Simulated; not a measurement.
Records of electronic-structure calculations.

### ZnAg2GeSe4, from a guessed structure to a relaxed one

The structure is tetragonal, space group I-42m (No. 121). Conventional cell: a = 7.615 Å, b = 7.615 Å, c = 6.460 Å, α = 90.00°, β = 90.00°, γ = 90.00°. Ag has 4 Se at 2.82 Å nearest. Se has 1 Ge at 2.41 Å and 1 Zn at 2.51 Å and 2 Ag at 2.82 Å nearest. Ge has 4 Se at 2.41 Å nearest. Nearest to Zn lie 4 Se at 2.51 Å. Farther neighbours and most contacts between anions are not listed.

```yaml
method: DFT, PBE, plane-wave PAW, files of the set soft_1, scalar-relativistic, no spin, cell and ions relaxed at zero pressure; PAW set soft_1
program: unnamed code
settings: cutoff 420 eV, 6×6×6 k-mesh, Fermi-Dirac occupations, smearing width 0.05 eV, PAW set soft 1
cost: 1 run, 38 s in all on 4 threads of AMD EPYC 9R45 (Zen 5), shared host (the runs of this entry)
notes: The runs have no spin, and magnetism wasn’t tested.
space_group_relaxed: I-42m
conventional_cell: a = 7.615, b = 7.615, c = 6.460 Å; α = 90.0°, β = 90.0°, γ = 90.0°
volume_per_atom: 23.41 Å³ (guess 24.45)
```

ZnAg2GeSe4 relaxes to I-42m with a = 7.615, b = 7.615 and c = 6.460 Å. The guessed volume was 4 % too large.

[Logs are printed without paths, hosts, clocks, repeated set-up lines and the standing remarks that a program may print on its own settings, such as how far it seeks lower states.]

[Hosts, paths, dates, database ids (printed as entryN), source tags and the programs' standing remarks are cut or masked in the printed files.]
